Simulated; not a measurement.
# Meshes and cutoff for the phonons of Na3Y (built on the sites of a database entry of Li3Bi)

How do the frequencies of Na3Y (built on the sites of a database entry of Li3Bi) move with q mesh, k mesh and cutoff?

Calculated with an electronic-structure code; DFT LDA, scalar-relativistic, plane waves, PAW.

The structure was built from a prototype and need not be the compound's stable phase.

## (1) Set-up

The structure is cubic, space group Fm-3m (No. 225). The conventional cell has a = 7.932 Å, b = 7.932 Å, c = 7.932 Å, α = 90.00°, β = 90.00°, γ = 90.00°. Nearest to Na lie 4 Y at 3.43 Å and 4 Na at 3.43 Å. Nearest to Na lie 8 Na at 3.43 Å. Nearest to Y lie 8 Na at 3.43 Å. Farther neighbours are not listed.

Coordinates:

```
Na Y
1.0
     0.00000    3.96578    3.96578
     3.96578    0.00000    3.96578
     3.96578    3.96578    0.00000
Na Y
3 1
Direct
  0.75000 0.75000 0.75000
  0.50000 0.50000 0.50000
  0.25000 0.25000 0.25000
  0.00000 0.00000 0.00000
```

## (2) Relaxing to small forces for the phonons

Phonons need a cell at rest on their own settings, so the relaxation is repeated with tight tolerances on forces and stress on the k mesh and occupations of the first response run.

Input file input.yaml:

```yaml
crystal:
  lattice:
    - [0.0, 3.9657817518, 3.9657817518]
    - [3.9657817518, 0.0, 3.9657817518]
    - [3.9657817518, 3.9657817518, 0.0]
  atoms:
    - { symbol: Na, position: [0.75, 0.75, 0.75] }
    - { symbol: Na, position: [0.5, 0.5, 0.5] }
    - { symbol: Na, position: [0.25, 0.25, 0.25] }
    - { symbol: "Y", position: [0.0, 0.0, 0.0] }
kpoints:
  mp_grid: { grid: [12, 12, 12] }
hamiltonian:
  xc: lda
scf:
  occupations: { method: methfessel_paxton, width: 0.2 }
output:
  forces: true
  stress: true
  eigenvalues: true
relax:
  adjacent_minimum: "off"
  f_tol: 0.001
  max_steps: 60
  cell: { stress_tol: 0.01 }
```

On the command line:

```
> dft run input.yaml --threads 8 --pin off --max-ram 14336MiB --backend cpu --events-out ev --progress --plain --runs-dir out
```

Numbers of over 12 decimals in the logs are rounded to 6 here.

The log of the run:

```text
band count auto-derived: 24, from the close of a first SCF at 23 (N_el = 38.0; filled up to band 19; 23 by the electrons, moments and atoms)
Engine: dft, x86_64-unknown-linux-gnu
Pseudopotentials: kind: paw
Pseudopotential: Na, paw, valence charge 9, recommended cutoff 420 eV (normal), Na.paw
Pseudopotential: Y, paw, valence charge 11, recommended cutoff 420 eV (normal), Y.paw
[...]
F+E_penalty+E_count = -8143.78536918 eV   max|allowed force component| = 1.988e-18 eV/Å   (the final SCF, on the basis selected at the relaxed cell)
  cell:  # Å, volume = 124.5910 Å³
    - [0, 3.964170, 3.964170]
    - [3.964170, 0, 3.964170]
    - [3.964170, 3.964170, 0]
  atoms:
    - { symbol: Na, position: [0.750000, 0.750000, 0.750000] }
    - { symbol: Na, position: [0.500000, 0.500000, 0.500000] }
    - { symbol: Na, position: [0.250000, 0.250000, 0.250000] }
    - { symbol: Y, position: [0, 0, 0] }
[key lines of the parts left out:]
SCF converged after 5 iterations
Free energy (F): -8143.785369 eV
Fermi energy:    4.137064 eV
P = ⅓ Tr σ = 0.0000 GPa (0.000 kbar)
```

It took 2 s on 8 threads of AMD EPYC 9R45, shared host; peak memory 0.66 GiB.

Little changed from the start: no atom moved by 0.005 Å and no cell edge by 0.1 %.

Numbers from this step:

- pressure: 3.48e-5 GPa
- volume per atom: 31.15 Å³
- gap on the k-mesh: 0 eV

The forces vanish by symmetry and the pressure is 0.000 GPa, within the tolerances set. The cell now holds 31.15 Å³/atom.

## (3) Response at finite wavevector

Stability and thermal properties need the whole zone. Linear response on a 4×4×4 q mesh gives force constants as far as a supercell of that size would.

Input file input.yaml:

```yaml
crystal:
  lattice:
    - [0.0, 3.9641698809, 3.9641698809]
    - [3.9641698809, 0.0, 3.9641698809]
    - [3.9641698809, 3.9641698809, 0.0]
  atoms:
    - { symbol: Na, position: [0.75, 0.75, 0.75] }
    - { symbol: Na, position: [0.5, 0.5, 0.5] }
    - { symbol: Na, position: [0.25, 0.25, 0.25] }
    - { symbol: "Y", position: [0.0, 0.0, 0.0] }
kpoints:
  mp_grid: { grid: [12, 12, 12] }
hamiltonian:
  xc: lda
scf:
  occupations: { method: methfessel_paxton, width: 0.2 }
output:
  eigenvalues: true
phonons:
  method: dfpt
  qmesh: [4, 4, 4]
  temperatures: { t_max: 1000, t_step: 50 }
  qpath:
    path:
      - [[0.0, 0.0, 0.0], [0.5, 0.0, 0.5], [0.625, 0.25, 0.625]]
      - [[0.375, 0.375, 0.75], [0.0, 0.0, 0.0], [0.5, 0.5, 0.5], [0.5, 0.25, 0.75], [0.5, 0.0, 0.5]]
    npoints: 10
```

The log of the run:

```text
Warning: phonons: the dynamical matrix that this run interpolates holds no multipole term above the dipole-dipole one, and a site of this crystal is no centre of inversion, so its interpolated transverse optical and acoustic branches and sound speeds can stay off near Gamma, and the density of states and the thermodynamics with them. What a run solves at a wave vector of phonons.qpoints, Gamma apart, where the deck admits one, is free of this, and under fd what a larger phonons.supercell samples
[...]
Crystal: 4 atoms, lattice volume = 124.591 Å³
Basis set: ecut = 420 eV, 2421 PW (Γ), exchange–correlation on 80×80×80 points (8 copies of the dense FFT grid, shifted against one another)
Bands: 23, of which v1, the nominal top of the filled ones, is band 19 counted from 1 (18 counted from 0)
Symmetry: 48 space group operations
k-points: 72 of 1728
[...]
SCF iter   1: F=—  HF=-8143.798386 eV  |F-HF|=—  |Δ(HF+E_count)|=         —  Δρ=6.18e-3  dr2=2.62e-2  ethr=1.77e-3  ⟨swp⟩=4.5  Hψ=5725  notcnv=0
[...]
SCF iter   7: F=-8143.785370 eV  HF=-8143.785370 eV  |F-HF|=5.22e-9  |Δ(HF+E_count)|=   3.15e-8  S|Δr|=    0.00e0  Δρ=4.42e-6  dr2=1.90e-8  ethr=2.63e-10  ⟨swp⟩=4.1  Hψ=4591  notcnv=0
SCF 1, on 23 bands, converged in 7 iterations: F = -8143.785370 eV; the run's SCF on all bands comes behind
[...]
Bands: 24, of which v1, the nominal top of the filled ones, is band 19 counted from 1 (18 counted from 0)
[...]
SCF iter   5: F=-8143.785370 eV  HF=-8143.785370 eV  |F-HF|=1.82e-12  |Δ(HF+E_count)|=  5.46e-12  S|Δr|=    0.00e0  Δρ=3.02e-8  dr2=1.21e-12  ethr=1.00e-12  ⟨swp⟩=5.1  Hψ=6598  notcnv=0
SCF 2 converged in 5 iterations: F = -8143.785370 eV  dr2 = 1.21e-12
[...]
SCF iter   1: F=—  HF=-8143.785371 eV  |F-HF|=—  |Δ(HF+E_count)|=         —  Δρ=6.41e-8  dr2=5.70e-12  ethr=2.15e-9  ⟨swp⟩=4.8  Hψ=11915  notcnv=0
eigensolver tolerance schedule: the retry pair's looser diagonalisation over-reported the residual by 143335.24 of it (diagonalisation noise at 0.11 of the residual, at the tolerance the schedule requests for it); recorded, not acted on — ethr = c·dr2/N_el stays at c = 1.0e-1
[...]
SCF iter   2: F=-8143.785370 eV  HF=-8143.785370 eV  |F-HF|=2.73e-12  |Δ(HF+E_count)|=   9.49e-7  S|Δr|=    0.00e0  Δρ=3.47e-8  dr2=3.84e-12  ethr=1.00e-12  ⟨swp⟩=3.1  Hψ=3906  notcnv=0
SCF 3, on 23 bands, converged in 2 iterations: F = -8143.785370 eV; the run's SCF on all bands comes behind
[...]
SCF iter   2: F=-8143.785370 eV  HF=-8143.785370 eV  |F-HF|=3.64e-12  |Δ(HF+E_count)|=   7.67e-7  S|Δr|=    0.00e0  Δρ=3.83e-8  dr2=3.95e-12  ethr=1.00e-12  ⟨swp⟩=4.8  Hψ=5346  notcnv=0
SCF 4 converged in 2 iterations: F = -8143.785370 eV  dr2 = 3.95e-12
phonons: the bands overlap, so this run is a metal and interpolates without the dipole-dipole term. If the crystal is really an insulator or semiconductor, its LO-TO splitting is missing
NSCF: frozen V_eff on 72 k-points
[...]
DFPT response loops at q = (0, 0, 0) (fractional): preconditioner auto → Kerker (q_TF=auto, 2.238 Å⁻¹) (partly filled bands, converged f_vac=0.000); β = 1.00, the filter's whole step (`scf.mixing.beta` (0.50) is not read by the response loops under this deck's `scf.mixing.preconditioner`; to damp them name `kerker` or `kerker_dos`, under which they read `scf.mixing.beta`, and type it under 1.00, their step now; both keys bind the ground state too); Broyden in place of MSR1
[...]
SCF converged after 12 iterations (7 of them on 23 bands)
[...]
Free energy (F): -8143.785370 eV
[...]
Internal energy: -8143.789139 eV  (E = F + TS)
E sigma→0 (E₀):  -8143.786312 eV
Entropy (-TS):   0.003769 eV (0.942 meV/atom)
Fermi energy:    4.137064 eV
[...]
--- Band table (eV; the first three rows and the last of 72) ---
  k-point 0: bands = [... 15 lower, -19.7812, 0.1456, 4.3113, 4.3113, 4.3113, 4.8874, 4.8874, 7.1786, ... 1 higher]
  k-point 1: bands = [... 15 lower, -19.7810, 0.2017, 4.2467, 4.3300, 4.3300, 4.8651, 4.8651, 6.8671, ... 1 higher]
  k-point 2: bands = [... 15 lower, -19.7804, 0.3683, 4.0522, 4.3663, 4.3663, 4.8339, 4.8339, 6.2505, ... 1 higher]
  k-point 71: bands = [... 15 lower, -19.7741, 2.9103, 3.0127, 3.1819, 3.1819, 5.0776, 5.2986, 5.2986, ... 1 higher]
--- Phonons (Γ-DFPT): 3 representative perturbations + reference (Σ response iterations 9) ---
  ASR residual: 1.887e-5 → 0.000e0 eV/Å²; symmetrization residual: 1.918e-6 eV/Å²
  ASR residual per site (eV/Å²): 7.17e-6 9.19e-6 7.17e-6 1.89e-5
  Γ frequencies (cm⁻¹): 0.00 0.00 0.00 118.04 118.04 118.04 136.76 136.76 136.76 159.75 159.75 159.75
--- Phonons (arbitrary-q DFPT): 8 irreducible q on the 4×4×4 mesh ---
  q = [0.0000, 0.0000, 0.0000] (star 1, of the zone-centre solve; hermiticity 1.51e-6, symmetrization 1.06e-12): 0.00 0.00 0.00 118.04 118.04 118.04 136.76 136.76 136.76 159.75 159.75 159.75
  q = [0.0000, 0.0000, 0.2500] (star 8, 3 solved perturbations on 936 of 1728 k-point pairs; hermiticity 2.81e-6, symmetrization 1.80e-12): 22.09 22.09 45.88 101.40 104.91 104.91 141.84 143.74 143.74 152.11 157.34 157.34
[...]
q = [0.0000, 0.2500, 0.2500] (star 6, 6 solved perturbations in 2412 linear systems a pass and spin channel, the states on 510 of 1728 k-point pairs; hermiticity 1.83e-6, symmetrization 6.78e-13): 29.89 29.89 49.93 93.79 93.79 111.55 134.26 148.84 149.18 149.18 155.82 155.82
[...]
sum rule: each row above includes the acoustic sum rule's correction from the zone centre's row sums; it moved no ω² by more than (0.33 cm⁻¹)²
  mesh force constants: q→R imaginary residual 5.49e-18; ASR residual 1.887e-5 → 0.000e0 eV/Å²; symmetrization residual 8.882e-16 eV/Å²
  interpolated dispersion: 62 rows × 12 modes
  density of states and harmonic sums: on the 16×16×16 q-mesh, interpolated from the force constants of a 4×4×4 supercell (no non-analytic term)
  largest difference from the sums on the solved wave vectors: F 2.46e-2 eV, S 2.93e-5 and C_V 4.71e-6 eV/K
  zero-point energy: 0.079324 eV/cell   skipped modes (ω ≤ 0): 22, of them read as no rigid motion or as one in doubt: 19 (8.643e-2 modes/cell left out, lowest -17.25 cm⁻¹)   left out of the sums: 7.26e-3 of the cell's modes: C_V's classical limit lies that fraction below 3 k_B per atom; for a crystal, a wire or a layer, F and S can be off by more, and a phonons.interpolated_qmesh denser along its periods is the remedy for the sampling
```

Run time: 5.5 min. Hardware: 8 threads; peak memory 8.2 GiB; 41 min of CPU time.

Numbers from this step:

| Item | Value |
| --- | --- |
| sum-rule residual before enforcement | 1.89e-5 eV/Å² |
| lowest frequency on the path | -17.25 cm⁻¹ |
| point group | m-3m |
| highest frequency on the path or at a solved wavevector | 164.5 cm⁻¹ |
| highest optical mode at the zone centre (no LO-TO term) | 159.8 cm⁻¹ |
| lowest optical zone-centre mode | 118.0 cm⁻¹ |
| lowest mode on the q mesh (acoustic modes at Γ apart) | -17.25 cm⁻¹ |

Frequencies (cm⁻¹) solved at each irreducible wavevector; negative means imaginary. Frequencies by wavevector, by row:

| q in reciprocal lattice units | star | mode 1 | mode 2 | mode 3 | mode 4 | mode 10 | mode 11 | mode 12 |
| --- | --- | --- | --- | --- | --- | --- | --- | --- |
| 0 0 0 | 1 | 0 | 0 | 0 | 118 | 159.8 | 159.8 | 159.8 |
| 0 0 0.25 | 8 | 22.1 | 22.1 | 45.9 | 101.4 | 152.1 | 157.3 | 157.3 |
| 0 0 -0.5 | 4 | 38 | 38 | 43 | 92.4 | 150.5 | 152.2 | 152.2 |
| 0 0.25 0.25 | 6 | 29.9 | 29.9 | 49.9 | 93.8 | 149.2 | 155.8 | 155.8 |
| 0 0.25 -0.5 | 24 | 21.5 | 23 | 47.1 | 97.5 | 153.2 | 155 | 160.9 |
| 0 0.25 -0.25 | 12 | 8.5 | 32.4 | 38.4 | 96.9 | 154 | 154.8 | 160.8 |
| 0 -0.5 -0.5 | 3 | -17.2 | -17.2 | 60.5 | 103.6 | 135.3 | 164.5 | 164.5 |
| 0.25 -0.5 -0.25 | 6 | 10.8 | 38.3 | 38.3 | 91.3 | 153.3 | 154.2 | 154.7 |

Interpolated from a 4×4×4 q mesh. The phonon branches at the labelled points (cm⁻¹):

| point | branch 1 | branch 2 | branch 3 | branch 4 | branch 9 | branch 10 | branch 11 | branch 12 |
| --- | --- | --- | --- | --- | --- | --- | --- | --- |
| Γ | 0 | 0 | 0 | 118 | 137 | 160 | 160 | 160 |
| halfway | 30 | 30 | 50 | 94 | 149 | 149 | 156 | 156 |
| X | -17 | -17 | 60 | 104 | 133 | 135 | 164 | 164 |
| halfway | -15 | -6 | 58 | 100 | 137 | 140 | 162 | 164 |
| U | -10 | 22 | 50 | 96 | 145 | 146 | 155 | 163 |
| jump to K | -10 | 22 | 50 | 96 | 145 | 146 | 155 | 163 |
| halfway | 8 | 30 | 47 | 96 | 149 | 153 | 154 | 160 |
| Γ | 0 | 0 | 0 | 118 | 137 | 160 | 160 | 160 |
| halfway | 22 | 22 | 46 | 101 | 144 | 152 | 157 | 157 |
| L | 38 | 38 | 43 | 92 | 150 | 150 | 152 | 152 |
| halfway | 22 | 30 | 41 | 98 | 146 | 147 | 158 | 158 |
| W | 11 | 38 | 38 | 91 | 153 | 153 | 154 | 155 |
| halfway | -10 | 13 | 55 | 97 | 141 | 143 | 162 | 162 |
| X | -17 | -17 | 60 | 104 | 133 | 135 | 164 | 164 |

Symmetry leaves 8 wavevectors to solve. The lowest mode among them, the acoustic zeros apart, lies at q = (0, -0.5, -0.5) and is imaginary, 17.2i cm⁻¹, so the energy falls along it.

## (4) Another q mesh, q mesh 2×2×2

The q mesh is changed to 2×2×2, to see how far the force constants must reach.

Edit input.yaml of step 3 so:

```diff
@@ -20,3 +20,3 @@
   method: dfpt
-  qmesh: [4, 4, 4]
+  qmesh: [2, 2, 2]
   temperatures: { t_max: 1000, t_step: 50 }
```

The log of the run:

```text
[...]
Crystal: 4 atoms, lattice volume = 124.591 Å³
Basis set: ecut = 420 eV, 2421 PW (Γ), exchange–correlation on 80×80×80 points (8 copies of the dense FFT grid, shifted against one another)
Bands: 23, of which v1, the nominal top of the filled ones, is band 19 counted from 1 (18 counted from 0)
Symmetry: 48 space group operations
k-points: 72 of 1728
[...]
k-point 71: bands = [... 15 lower, -19.7741, 2.9103, 3.0127, 3.1819, 3.1819, 5.0776, 5.2986, 5.2986, ... 1 higher]
[...]
ASR residual: 1.887e-5 → 0.000e0 eV/Å²; symmetrization residual: 1.918e-6 eV/Å²
  ASR residual per site (eV/Å²): 7.17e-6 9.19e-6 7.17e-6 1.89e-5
[...]
--- Phonons (arbitrary-q DFPT): 3 irreducible q on the 2×2×2 mesh ---
[...]
interpolated dispersion: 62 rows × 12 modes
[...]
[key lines of the parts left out:]
SCF converged after 12 iterations (7 of them on 23 bands)
Free energy (F): -8143.785370 eV
Fermi energy:    4.137064 eV
```

It took 48 s on 8 threads; peak memory 3.1 GiB.

Frequencies (cm⁻¹) solved at each irreducible wavevector; negative means imaginary. Frequencies by wavevector, by row:

| q in reciprocal lattice units | star | mode 1 | mode 2 | mode 3 | mode 4 | mode 10 | mode 11 | mode 12 |
| --- | --- | --- | --- | --- | --- | --- | --- | --- |
| 0 0 0 | 1 | 0 | 0 | 0 | 118 | 159.8 | 159.8 | 159.8 |
| 0 0 -0.5 | 4 | 38 | 38 | 43 | 92.4 | 150.5 | 152.2 | 152.2 |
| 0 -0.5 -0.5 | 3 | -17.2 | -17.2 | 60.5 | 103.6 | 135.3 | 164.5 | 164.5 |

## (5) Another q mesh, q mesh 3×3×3

The q mesh is changed to 3×3×3, to see how far the force constants must reach.

Edit input.yaml of step 4 so:

```diff
@@ -20,3 +20,3 @@
   method: dfpt
-  qmesh: [2, 2, 2]
+  qmesh: [3, 3, 3]
   temperatures: { t_max: 1000, t_step: 50 }
```

The log of the run:

```text
[...]
Crystal: 4 atoms, lattice volume = 124.591 Å³
Basis set: ecut = 420 eV, 2421 PW (Γ), exchange–correlation on 80×80×80 points (8 copies of the dense FFT grid, shifted against one another)
Bands: 23, of which v1, the nominal top of the filled ones, is band 19 counted from 1 (18 counted from 0)
Symmetry: 48 space group operations
k-points: 72 of 1728
[...]
k-point 71: bands = [... 15 lower, -19.7741, 2.9103, 3.0127, 3.1819, 3.1819, 5.0776, 5.2986, 5.2986, ... 1 higher]
[...]
ASR residual: 1.887e-5 → 0.000e0 eV/Å²; symmetrization residual: 1.918e-6 eV/Å²
  ASR residual per site (eV/Å²): 7.17e-6 9.19e-6 7.17e-6 1.89e-5
[...]
--- Phonons (arbitrary-q DFPT): 4 irreducible q on the 3×3×3 mesh ---
[...]
interpolated dispersion: 62 rows × 12 modes
[...]
[key lines of the parts left out:]
SCF converged after 12 iterations (7 of them on 23 bands)
Free energy (F): -8143.785370 eV
Fermi energy:    4.137064 eV
```

Wall time 2.5 min (8 threads); peak memory 5.5 GiB; 19 min of CPU time.

Numbers from this step:

```yaml
lowest_frequency_on_the_path: -14.98 cm⁻¹
lowest_mode_on_the_q_mesh_acoustic_modes_at_gamma_apart: 8.62 cm⁻¹
```

Frequencies (cm⁻¹) solved at each irreducible wavevector; negative means imaginary. Frequencies by wavevector, by row:

| q in reciprocal lattice units | star | mode 1 | mode 2 | mode 3 | mode 4 | mode 10 | mode 11 | mode 12 |
| --- | --- | --- | --- | --- | --- | --- | --- | --- |
| 0 0 0 | 1 | 0 | 0 | 0 | 118 | 159.8 | 159.8 | 159.8 |
| 0 0 0.3333 | 8 | 29.5 | 29.5 | 44.4 | 98.9 | 152.8 | 155.6 | 155.6 |
| 0 0.3333 0.3333 | 6 | 24.5 | 24.5 | 58.7 | 93.7 | 143.2 | 160.7 | 160.7 |
| 0 0.3333 -0.3333 | 12 | 8.6 | 28.1 | 42 | 97.9 | 150.1 | 150.6 | 162.2 |

## (6) Another k mesh, k-mesh 4×4×4, q mesh 2×2×2

The k mesh is changed to 4×4×4 on a small fixed q mesh, to find the coarsest that serves.

Edit input.yaml of step 5 so:

```diff
@@ -11,3 +11,3 @@
 kpoints:
-  mp_grid: { grid: [12, 12, 12] }
+  mp_grid: { grid: [4, 4, 4] }
 hamiltonian:
@@ -20,3 +20,3 @@
   method: dfpt
-  qmesh: [3, 3, 3]
+  qmesh: [2, 2, 2]
   temperatures: { t_max: 1000, t_step: 50 }
```

The log of the run:

```text
[...]
Crystal: 4 atoms, lattice volume = 124.591 Å³
Basis set: ecut = 420 eV, 2421 PW (Γ), exchange–correlation on 80×80×80 points (8 copies of the dense FFT grid, shifted against one another)
Bands: 23, of which v1, the nominal top of the filled ones, is band 19 counted from 1 (18 counted from 0)
Symmetry: 48 space group operations
k-points: 8 of 64
[...]
SCF iter   1: F=—  HF=-8143.813665 eV  |F-HF|=—  |Δ(HF+E_count)|=         —  Δρ=6.17e-3  dr2=3.04e-2  ethr=1.77e-3  ⟨swp⟩=4.4  Hψ=646  notcnv=0
[...]
SCF iter   7: F=-8143.799454 eV  HF=-8143.799454 eV  |F-HF|=4.11e-9  |Δ(HF+E_count)|=   3.77e-9  S|Δr|=    0.00e0  Δρ=4.75e-6  dr2=2.22e-8  ethr=2.63e-10  ⟨swp⟩=3.8  Hψ=510  notcnv=0
SCF 1, on 23 bands, converged in 7 iterations: F = -8143.799454 eV; the run's SCF on all bands comes behind
[...]
Bands: 24, of which v1, the nominal top of the filled ones, is band 19 counted from 1 (18 counted from 0)
[...]
SCF iter   1: F=—  HF=-8143.799454 eV  |F-HF|=—  |Δ(HF+E_count)|=         —  Δρ=4.74e-6  dr2=2.20e-8  ethr=4.71e-9  ⟨swp⟩=3.0  Hψ=2371  notcnv=0
automatic band count: the SCF goes on with 29 bands, as 24 were too few: they end inside the smearing window of the response
[...]
SCF iter   2: F=—  HF=-8143.799454 eV  |F-HF|=—  |Δ(HF+E_count)|=   3.64e-9  S|Δr|=    0.00e0  Δρ=2.59e-6  dr2=9.54e-9  ethr=5.80e-11  ⟨swp⟩=2.4  Hψ=319  notcnv=0
[...]
SCF iter   5: F=-8143.799454 eV  HF=-8143.799454 eV  |F-HF|=6.37e-12  |Δ(HF+E_count)|=  6.37e-12  S|Δr|=    0.00e0  Δρ=3.21e-8  dr2=2.55e-12  ethr=1.00e-12  ⟨swp⟩=5.6  Hψ=812  notcnv=0
SCF 2 converged in 5 iterations: F = -8143.799454 eV  dr2 = 2.55e-12
[...]
SCF iter   2: F=-8143.799454 eV  HF=-8143.799454 eV  |F-HF|=8.19e-12  |Δ(HF+E_count)|=   1.38e-6  S|Δr|=    0.00e0  Δρ=5.18e-8  dr2=9.35e-12  ethr=1.00e-12  ⟨swp⟩=3.4  Hψ=451  notcnv=0
SCF 3, on 23 bands, converged in 2 iterations: F = -8143.799454 eV; the run's SCF on all bands comes behind
[...]
SCF iter   2: F=-8143.799454 eV  HF=-8143.799454 eV  |F-HF|=9.09e-13  |Δ(HF+E_count)|=   6.99e-7  S|Δr|=    0.00e0  Δρ=3.65e-8  dr2=3.44e-12  ethr=1.00e-12  ⟨swp⟩=5.1  Hψ=638  notcnv=0
SCF 4 converged in 2 iterations: F = -8143.799454 eV  dr2 = 3.44e-12
[...]
SCF converged after 12 iterations (7 of them on 23 bands)
[...]
Free energy (F): -8143.799454 eV
[...]
Internal energy: -8143.791253 eV  (E = F + TS)
E sigma→0 (E₀):  -8143.797404 eV
Entropy (-TS):   -0.008200 eV (-2.050 meV/atom)
Fermi energy:    4.277834 eV
Step filling:    the computed levels leave a gap of 0.0600 eV = 0.3 smearing widths at the electron count; against every level under it full and every level over it empty, smearing changes F+E_penalty+E_count by +3.335 meV and its σ→0 estimate by +5.385 meV
[...]
--- Band table (eV; the first three rows and the last of 8) ---
  k-point 0: bands = [... 15 lower, -19.7427, 0.1471, 4.3254, 4.3254, 4.3254, 4.9056, 4.9056, 7.1825, ... 6 higher]
  k-point 1: bands = [... 15 lower, -19.7415, 0.6421, 3.7268, 4.3800, 4.3800, 4.8951, 4.8951, 5.6836, ... 6 higher]
  k-point 2: bands = [... 15 lower, -19.7403, 1.7513, 2.3732, 4.2655, 4.2655, 4.9982, 5.2981, 5.2981, ... 6 higher]
  k-point 7: bands = [... 15 lower, -19.7368, 2.9161, 3.0172, 3.1843, 3.1843, 5.0965, 5.3136, 5.3136, ... 6 higher]
[...]
ASR residual: 2.364e-5 → 0.000e0 eV/Å²; symmetrization residual: 3.557e-6 eV/Å²
  ASR residual per site (eV/Å²): 7.02e-6 1.57e-5 7.02e-6 2.36e-5
[...]
--- Phonons (arbitrary-q DFPT): 3 irreducible q on the 2×2×2 mesh ---
[...]
interpolated dispersion: 62 rows × 12 modes
[...]
```

The job ended after 5.7 s (8 threads; peak memory 0.76 GiB; 36 s of CPU time).

The run finished; it serves as a test, and its numbers are not taken as the result.

(Part 1 of 3 ends here.)

[Logs are printed without paths, hosts, clocks, repeated set-up lines and the standing remarks that a program may print on its own settings, such as how far it seeks lower states.]

[Hosts, paths, dates, database ids (printed as entryN), source tags and the programs' standing remarks are cut or masked in the printed files.]
